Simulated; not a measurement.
# Transmission past a defect: (2,2) C nanotube, divacancy of C and C, part 3 of 5

Aim: how much does this defect scatter, and at which energies?

DFT PBE, plane waves, PAW; relaxation of a wire's period (the session's first sound run).

So far. Step 2 (Relaxing the period): The cell's length comes to 2.582 Å with spin left out. Step 3 (Bands of the perfect wire, box 9.5 × 9.5 Å): At the computed energy nearest the Fermi level there are 2 channels a spin.

**4. Relaxation of the scattering region**

This step: DFT PBE, plane waves, PAW; relaxation of a junction in a wire, ends held.

System of this step: (2,2) C nanotube, divacancy of C and C. The cell holds 70 atoms: 70 C. Cell: a = 9.512 Å, b = 9.512 Å, c = 23.241 Å, α = 90.0°, β = 90.0°, γ = 90.0°. Regions: held atoms, 48 atoms (48 C); free atoms, 22 atoms (22 C). Vacuum lies along a and b. The structure's axis is c.

22 atoms at the defect are free to relax, while 48 stay where the perfect wire has them, so that the ends still repeat as a lead. The cutoff is set under the files' recommended one to save time.

input.yaml

```yaml
crystal:
  lattice:
    - [9.512, 0.0, 0.0]
    - [0.0, 9.512, 0.0]
    - [0.0, 0.0, 23.241208054]
  atoms:
    - { symbol: C, position: [0.623207161, 0.582076958, 0.0] }
    - { symbol: C, position: [0.634051142, 0.436873265, 0.0] }
    - { symbol: C, position: [0.417923042, 0.623207161, 0.055555556] }
    - { symbol: C, position: [0.563126735, 0.634051142, 0.055555556] }
    - { symbol: C, position: [0.436873265, 0.365948858, 0.055555556] }
    - { symbol: C, position: [0.582076958, 0.376792839, 0.055555556] }
    - { symbol: C, position: [0.365948858, 0.563126735, 0.0] }
    - { symbol: C, position: [0.376792839, 0.417923042, 0.0] }
    - { symbol: C, position: [0.623207161, 0.582076958, 0.111111111] }
    - { symbol: C, position: [0.634051142, 0.436873265, 0.111111111] }
    - { symbol: C, position: [0.417923042, 0.623207161, 0.166666667] }
    - { symbol: C, position: [0.563126735, 0.634051142, 0.166666667] }
    - { symbol: C, position: [0.436873265, 0.365948858, 0.166666667] }
    - { symbol: C, position: [0.582076958, 0.376792839, 0.166666667] }
    - { symbol: C, position: [0.365948858, 0.563126735, 0.111111111] }
    - { symbol: C, position: [0.376792839, 0.417923042, 0.111111111] }
    - { symbol: C, position: [0.623207161, 0.582076958, 0.222222222] }
    - { symbol: C, position: [0.634051142, 0.436873265, 0.222222222] }
    - { symbol: C, position: [0.417923042, 0.623207161, 0.277777778] }
    - { symbol: C, position: [0.563126735, 0.634051142, 0.277777778] }
    - { symbol: C, position: [0.436873265, 0.365948858, 0.277777778] }
    - { symbol: C, position: [0.582076958, 0.376792839, 0.277777778] }
    - { symbol: C, position: [0.365948858, 0.563126735, 0.222222222] }
    - { symbol: C, position: [0.376792839, 0.417923042, 0.222222222] }
    - { symbol: C, position: [0.623207161, 0.582076958, 0.333333333] }
    - { symbol: C, position: [0.634051142, 0.436873265, 0.333333333] }
    - { symbol: C, position: [0.417923042, 0.623207161, 0.388888889] }
    - { symbol: C, position: [0.563126735, 0.634051142, 0.388888889] }
    - { symbol: C, position: [0.436873265, 0.365948858, 0.388888889] }
    - { symbol: C, position: [0.582076958, 0.376792839, 0.388888889] }
    - { symbol: C, position: [0.365948858, 0.563126735, 0.333333333] }
    - { symbol: C, position: [0.376792839, 0.417923042, 0.333333333] }
    - { symbol: C, position: [0.634051142, 0.436873265, 0.444444444] }
    - { symbol: C, position: [0.417923042, 0.623207161, 0.5] }
    - { symbol: C, position: [0.436873265, 0.365948858, 0.5] }
    - { symbol: C, position: [0.582076958, 0.376792839, 0.5] }
    - { symbol: C, position: [0.365948858, 0.563126735, 0.444444444] }
    - { symbol: C, position: [0.376792839, 0.417923042, 0.444444444] }
    - { symbol: C, position: [0.623207161, 0.582076958, 0.555555556] }
    - { symbol: C, position: [0.634051142, 0.436873265, 0.555555556] }
    - { symbol: C, position: [0.417923042, 0.623207161, 0.611111111] }
    - { symbol: C, position: [0.563126735, 0.634051142, 0.611111111] }
    - { symbol: C, position: [0.436873265, 0.365948858, 0.611111111] }
    - { symbol: C, position: [0.582076958, 0.376792839, 0.611111111] }
    - { symbol: C, position: [0.365948858, 0.563126735, 0.555555556] }
    - { symbol: C, position: [0.376792839, 0.417923042, 0.555555556] }
    - { symbol: C, position: [0.623207161, 0.582076958, 0.666666667] }
    - { symbol: C, position: [0.634051142, 0.436873265, 0.666666667] }
    - { symbol: C, position: [0.417923042, 0.623207161, 0.722222222] }
    - { symbol: C, position: [0.563126735, 0.634051142, 0.722222222] }
    - { symbol: C, position: [0.436873265, 0.365948858, 0.722222222] }
    - { symbol: C, position: [0.582076958, 0.376792839, 0.722222222] }
    - { symbol: C, position: [0.365948858, 0.563126735, 0.666666667] }
    - { symbol: C, position: [0.376792839, 0.417923042, 0.666666667] }
    - { symbol: C, position: [0.623207161, 0.582076958, 0.777777778] }
    - { symbol: C, position: [0.634051142, 0.436873265, 0.777777778] }
    - { symbol: C, position: [0.417923042, 0.623207161, 0.833333333] }
    - { symbol: C, position: [0.563126735, 0.634051142, 0.833333333] }
    - { symbol: C, position: [0.436873265, 0.365948858, 0.833333333] }
    - { symbol: C, position: [0.582076958, 0.376792839, 0.833333333] }
    - { symbol: C, position: [0.365948858, 0.563126735, 0.777777778] }
    - { symbol: C, position: [0.376792839, 0.417923042, 0.777777778] }
    - { symbol: C, position: [0.623207161, 0.582076958, 0.888888889] }
    - { symbol: C, position: [0.634051142, 0.436873265, 0.888888889] }
    - { symbol: C, position: [0.417923042, 0.623207161, 0.944444444] }
    - { symbol: C, position: [0.563126735, 0.634051142, 0.944444444] }
    - { symbol: C, position: [0.436873265, 0.365948858, 0.944444444] }
    - { symbol: C, position: [0.582076958, 0.376792839, 0.944444444] }
    - { symbol: C, position: [0.365948858, 0.563126735, 0.888888889] }
    - { symbol: C, position: [0.376792839, 0.417923042, 0.888888889] }
kpoints:
  mp_grid: { grid: [1, 1, 1] }
scf:
  occupations: { method: fermi_dirac, width: 0.1 }
hamiltonian:
  xc: pbe
relax:
  constraints:
    - { sites: [0, 1, 2, 3, 4, 5, 6, 7, 8, 9, 10, 11, 12, 13, 14, 15, 16, 17, 18, 19, 20, 21, 22, 23, 46, 47, 48, 49, 50, 51, 52, 53, 54, 55, 56, 57, 58, 59, 60, 61, 62, 63, 64, 65, 66, 67, 68, 69] }
  f_tol: 0.07
  max_steps: 30
basis:
  ecutwfc: "340 eV"
```

Run with:

```bash
dft run input.yaml --threads 8 --pin off --max-ram 16384MiB --backend cpu --events-out ev --progress --plain --runs-dir out
```

Numbers of over 12 decimals in the logs are rounded to 6 here.

Output:

```text
[...]
Crystal: 70 atoms, lattice volume = 2102.821 Å³
Basis set: ecut = 340 eV, 29909 PW (Γ), exchange–correlation on 120×120×288 points (8 copies of the dense FFT grid, shifted against one another)
Bands: 210, of which v1, the nominal top of the filled ones, is band 140 counted from 1 (139 counted from 0)
Symmetry: 1 space group operations
[...]
k-points: 1
[...]
SCF iter   1: F=—  HF=-17482.793135 eV  |F-HF|=—  |Δ(HF+E_count)|=         —  Δρ=1.19e-2  dr2=1.04e1  ethr=1.77e-3  ⟨swp⟩=13.0  Hψ=1477  notcnv=0  defer=35
[...]
SCF iter   7: F=-17482.341122 eV  HF=-17482.341128 eV  |F-HF|=6.60e-6  |Δ(HF+E_count)|=   6.59e-5  Δρ=2.43e-5  dr2=2.05e-5  ethr=3.57e-8  ⟨swp⟩=3.0  Hψ=660  notcnv=0
SCF 1 converged in 7 iterations: F = -17482.341122 eV  dr2 = 2.05e-5
[...]
relax step   1: F+E_penalty+E_count = -17482.34112184 eV  Δ(F+E_penalty+E_count) = +0.000e0 eV  max|allowed force component| = 2.198e0 eV/Å  Δτ_max = 0.0000 Å  (7 SCF iters, dr2 threshold 1.00e-4 eV, accepted)
[...]
SCF iter   7: F=-17483.260516 eV  HF=-17483.260545 eV  |F-HF|=2.94e-5  |Δ(HF+E_count)|=   2.90e-5  Δρ=2.83e-5  dr2=4.74e-5  ethr=3.57e-8  ⟨swp⟩=3.0  Hψ=628  notcnv=0
SCF 2 converged in 7 iterations: F = -17483.260516 eV  dr2 = 4.74e-5
[...]
relax step   2: F+E_penalty+E_count = -17483.26051593 eV  Δ(F+E_penalty+E_count) = -9.194e-1 eV  max|allowed force component| = 1.674e0 eV/Å  Δτ_max = 0.1961 Å  (7 SCF iters, dr2 threshold 1.00e-4 eV, accepted)
[...]
SCF iter   7: F=-17483.955069 eV  HF=-17483.955122 eV  |F-HF|=5.31e-5  |Δ(HF+E_count)|=   4.29e-5  Δρ=4.31e-5  dr2=8.82e-5  ethr=3.57e-8  ⟨swp⟩=2.0  Hψ=674  notcnv=0
SCF 3 converged in 7 iterations: F = -17483.955069 eV  dr2 = 8.82e-5
[...]
relax step   3: F+E_penalty+E_count = -17483.95506860 eV  Δ(F+E_penalty+E_count) = -6.946e-1 eV  max|allowed force component| = 1.418e0 eV/Å  Δτ_max = 0.1937 Å  (7 SCF iters, dr2 threshold 1.00e-4 eV, accepted)
[...]
relax step   4: F+E_penalty+E_count = -17484.38727180 eV  Δ(F+E_penalty+E_count) = -4.322e-1 eV  max|allowed force component| = 1.153e0 eV/Å  Δτ_max = 0.2000 Å  (8 SCF iters, dr2 threshold 1.00e-4 eV, accepted)
[...]
relax step   5: F+E_penalty+E_count = -17484.66700283 eV  Δ(F+E_penalty+E_count) = -2.797e-1 eV  max|allowed force component| = 6.080e-1 eV/Å  Δτ_max = 0.1976 Å  (7 SCF iters, dr2 threshold 1.00e-4 eV, accepted)
[...]
relax step   6: F+E_penalty+E_count = -17484.53868099 eV  Δ(F+E_penalty+E_count) = +1.283e-1 eV  max|allowed force component| = 9.557e-1 eV/Å  Δτ_max = 0.1322 Å  (6 SCF iters, dr2 threshold 1.00e-4 eV, rejected (line search))
[...]
relax step   7: F+E_penalty+E_count = -17484.70304442 eV  Δ(F+E_penalty+E_count) = -3.604e-2 eV  max|allowed force component| = 2.197e-1 eV/Å  Δτ_max = 0.0498 Å  (10 SCF iters, accepted)
[...]
relax step   8: F+E_penalty+E_count = -17484.70846821 eV  Δ(F+E_penalty+E_count) = -5.424e-3 eV  max|allowed force component| = 1.233e-1 eV/Å  Δτ_max = 0.0151 Å  (6 SCF iters, dr2 threshold 6.30e-6 eV, accepted)
SCF iter   1: F=—  HF=-17484.711323 eV  |F-HF|=—  |Δ(HF+E_count)|=         —  Δρ=5.61e-4  dr2=6.50e-3  ethr=6.10e-5  ⟨swp⟩=3.0  Hψ=330  notcnv=0  defer=31
[...]
SCF iter   7: F=-17484.709135 eV  HF=-17484.709135 eV  |F-HF|=2.23e-9  |Δ(HF+E_count)|=   8.72e-8  Δρ=7.74e-7  dr2=1.68e-8  ethr=3.57e-11  ⟨swp⟩=4.0  Hψ=616  notcnv=0
SCF 9 converged in 7 iterations: F = -17484.709135 eV  dr2 = 1.68e-8
[...]
relax step   9: F+E_penalty+E_count = -17484.70913503 eV  Δ(F+E_penalty+E_count) = -6.668e-4 eV  max|allowed force component| = 4.284e-2 eV/Å  Δτ_max = 0.0097 Å  (7 SCF iters, accepted)
SCF converged after 7 iterations
Free energy (F): -17484.709135 eV
[...]
Internal energy: -17484.074451 eV  (E = F + TS)
E sigma→0 (E₀):  -17484.391793 eV
Entropy (-TS):   -0.634684 eV (-9.067 meV/atom)
Fermi energy:    -1.241484 eV
[...]
--- Forces (eV/Å), atoms counted from 1 ---
  atom   1  C     -0.01289060     0.08627306     0.02201920
  atom   2  C      0.02292487    -0.06720136    -0.00552845
  atom   3  C     -0.05373336    -0.00067405    -0.02573390
  atom   4  C      0.06686062    -0.00485781    -0.03329489
  atom   5  C     -0.07047455    -0.00904309     0.00715560
  atom   6  C      0.07263053    -0.00072778     0.02949068
  atom   7  C      0.00397585     0.07783396     0.02466962
  atom   8  C     -0.00735646    -0.07765257     0.01375778
  atom   9  C     -0.03862218     0.12946991     0.03601483
  atom  10  C      0.02456375    -0.09401507     0.04709760
  atom  11  C     -0.08182245    -0.02846271     0.09445300
  atom  12  C      0.13590747     0.00498098    -0.12219492
  atom  13  C      0.03917769    -0.00026534    -0.05472674
  atom  14  C     -0.10557958    -0.01649267     0.01585823
  atom  15  C     -0.01669457     0.06168192     0.03004395
  atom  16  C      0.00973595    -0.10825208     0.04631918
  atom  17  C      0.02769557     0.37596812    -0.05989719
  atom  18  C     -0.01453674     0.01105204     0.37701860
  atom  19  C     -0.38717923    -0.27142399     0.67523872
  atom  20  C      0.25813264    -0.04211328    -0.49447373
  atom  21  C     -0.53676145     0.05275604     0.45415499
  atom  22  C      0.55344364     0.14783200     0.76059276
  atom  23  C     -0.04805007     0.25815580     0.18381212
  atom  24  C      0.08905386    -0.40651217     0.39044004
  atom  25  C     -0.01467994    -0.00062979     0.00420493
  atom  26  C      0.01810279    -0.01588020    -0.00061443
  atom  27  C      0.01258855     0.03271278    -0.02124076
  atom  28  C     -0.01488351    -0.03238509     0.01813834
  atom  29  C      0.03145510     0.01169762     0.00594228
  atom  30  C     -0.01787599    -0.03564136    -0.01177501
  atom  31  C     -0.00608744    -0.00780053    -0.01012030
  atom  32  C     -0.01204633     0.03412156    -0.00441564
  atom  33  C      0.02163771    -0.00811849     0.03356961
  atom  34  C     -0.01050622     0.02063881    -0.03220284
  atom  35  C     -0.01618282    -0.00016125    -0.00334771
  atom  36  C     -0.03403946     0.03004449    -0.04284245
  atom  37  C      0.03177331    -0.02907278     0.04094935
  atom  38  C      0.00190443    -0.01589829     0.00455002
  atom  39  C     -0.02830340    -0.01931674    -0.01790415
  atom  40  C      0.03128154     0.01828361     0.02069181
[...]
atom  59  C     -0.10858709     0.00209988    -0.04734860
  atom  60  C      0.06801019    -0.01604815    -0.03061100
  atom  61  C      0.00950566    -0.10945720    -0.01639430
  atom  62  C     -0.01751740     0.03506814     0.05657953
  atom  63  C     -0.00597838     0.06775646     0.03345578
  atom  64  C     -0.00108636    -0.05199809     0.02555534
  atom  65  C     -0.07245124     0.02135205     0.00539410
  atom  66  C      0.08623893    -0.00863498    -0.02216868
  atom  67  C     -0.07456752    -0.01007387    -0.01344516
  atom  68  C      0.07872427     0.00722129    -0.02453271
  atom  69  C     -0.00288194     0.07049724    -0.02899547
  atom  70  C     -0.00689868    -0.07266351    -0.00739959
  max |Σ_I F_I| component: 5.79e-5 eV/Å
--- Relaxed structure (9 steps of the walk, 8 accepted, 0 SCFs on fresh bases) ---
  F+E_penalty+E_count = -17484.70913503 eV   max|allowed force component| = 4.284e-2 eV/Å
  atoms:
    - { symbol: C, position: [0.623207, 0.582077, 0.0] }
    - { symbol: C, position: [0.634051142, 0.436873, 0.0] }
    - { symbol: C, position: [0.417923, 0.623207, 0.055556] }
    - { symbol: C, position: [0.563127, 0.634051142, 0.055556] }
    - { symbol: C, position: [0.436873, 0.365949, 0.055556] }
    - { symbol: C, position: [0.582077, 0.376793, 0.055556] }
    - { symbol: C, position: [0.365949, 0.563127, 0.0] }
    - { symbol: C, position: [0.376793, 0.417923, 0.0] }
    - { symbol: C, position: [0.623207, 0.582077, 0.111111] }
    - { symbol: C, position: [0.634051142, 0.436873, 0.111111] }
    - { symbol: C, position: [0.417923, 0.623207, 0.166667] }
    - { symbol: C, position: [0.563127, 0.634051142, 0.166667] }
    - { symbol: C, position: [0.436873, 0.365949, 0.166667] }
    - { symbol: C, position: [0.582077, 0.376793, 0.166667] }
    - { symbol: C, position: [0.365949, 0.563127, 0.111111] }
    - { symbol: C, position: [0.376793, 0.417923, 0.111111] }
    - { symbol: C, position: [0.623207, 0.582077, 0.222222] }
    - { symbol: C, position: [0.634051142, 0.436873, 0.222222] }
    - { symbol: C, position: [0.417923, 0.623207, 0.277778] }
    - { symbol: C, position: [0.563127, 0.634051142, 0.277778] }
    - { symbol: C, position: [0.436873, 0.365949, 0.277778] }
    - { symbol: C, position: [0.582077, 0.376793, 0.277778] }
    - { symbol: C, position: [0.365949, 0.563127, 0.222222] }
    - { symbol: C, position: [0.376793, 0.417923, 0.222222] }
    - { symbol: C, position: [0.617558, 0.582859, 0.333899] }
    - { symbol: C, position: [0.633772, 0.433447, 0.335024] }
    - { symbol: C, position: [0.403100, 0.632895, 0.390594] }
    - { symbol: C, position: [0.544171, 0.639170, 0.381305] }
    - { symbol: C, position: [0.436454, 0.370844, 0.390956] }
    - { symbol: C, position: [0.590457, 0.365438, 0.391174] }
    - { symbol: C, position: [0.361945, 0.565047, 0.334632] }
    - { symbol: C, position: [0.378102, 0.418003, 0.334996] }
    - { symbol: C, position: [0.659535, 0.361121, 0.443939] }
    - { symbol: C, position: [0.339314, 0.637505, 0.500495] }
    - { symbol: C, position: [0.441086, 0.373063, 0.498729] }
    - { symbol: C, position: [0.597692, 0.361492, 0.497343] }
    - { symbol: C, position: [0.348741, 0.576363, 0.447093] }
    - { symbol: C, position: [0.383087, 0.423139, 0.445710] }
    - { symbol: C, position: [0.631185, 0.563972, 0.563161] }
    - { symbol: C, position: [0.645660, 0.423539, 0.553842] }
[...]
- { symbol: C, position: [0.436873, 0.365949, 0.833333] }
    - { symbol: C, position: [0.582077, 0.376793, 0.833333] }
    - { symbol: C, position: [0.365949, 0.563127, 0.777778] }
    - { symbol: C, position: [0.376793, 0.417923, 0.777778] }
    - { symbol: C, position: [0.623207, 0.582077, 0.888889] }
    - { symbol: C, position: [0.634051142, 0.436873, 0.888889] }
    - { symbol: C, position: [0.417923, 0.623207, 0.944444] }
    - { symbol: C, position: [0.563127, 0.634051142, 0.944444] }
    - { symbol: C, position: [0.436873, 0.365949, 0.944444] }
    - { symbol: C, position: [0.582077, 0.376793, 0.944444] }
    - { symbol: C, position: [0.365949, 0.563127, 0.888889] }
    - { symbol: C, position: [0.376793, 0.417923, 0.888889] }
```

It took 25 s on 8 threads of Arm Neoverse V2, shared host; peak memory 1.3 GiB.

Relaxation path:

| step | energy less that of the first step (eV) | largest force component (eV/Å) |
| --- | --- | --- |
| 1 | 0.0000 | 2.1983 |
| 2 | -0.9194 | 1.6743 |
| 3 | -1.6139 | 1.4177 |
| 4 | -2.0461 | 1.1532 |
| 5 | -2.3259 | 0.6080 |
| 6 | -2.1976 | 0.9557 |
| 7 | -2.3619 | 0.2197 |
| 8 | -2.3673 | 0.1233 |
| 9 | -2.3680 | 0.0428 |

Relaxation step 6 was tried and not accepted.

The atoms that moved most (Å):

| atom | dx | dy | dz | length |
| --- | --- | --- | --- | --- |
| C33 | 0.242 | -0.721 | -0.012 | 0.760 |
| C34 | -0.748 | 0.136 | 0.011 | 0.760 |
| C39 | 0.076 | -0.172 | 0.177 | 0.258 |
| C28 | -0.180 | 0.049 | -0.176 | 0.257 |
| C36 | 0.149 | -0.146 | -0.062 | 0.217 |
| C37 | -0.164 | 0.126 | 0.062 | 0.215 |
| C27 | -0.141 | 0.092 | 0.040 | 0.173 |
| C40 | 0.110 | -0.127 | -0.040 | 0.173 |

This step gave:

```yaml
energy_at_zero_smearing: -17484.3918 eV
```

The largest force component on a free atom ends at 0.043 eV/Å, under the limit of 0.07.  2 atoms of the wire itself, hydrogen apart, moved by over 0.45 Å, up to 0.76 Å.

(Part 3 of 5 ends here.)

[Logs are printed without paths, hosts, clocks, repeated set-up lines and the standing remarks that a program may print on its own settings, such as how far it seeks lower states.]

[Hosts, paths, dates, database ids (printed as entryN), source tags and the programs' standing remarks are cut or masked in the printed files.]
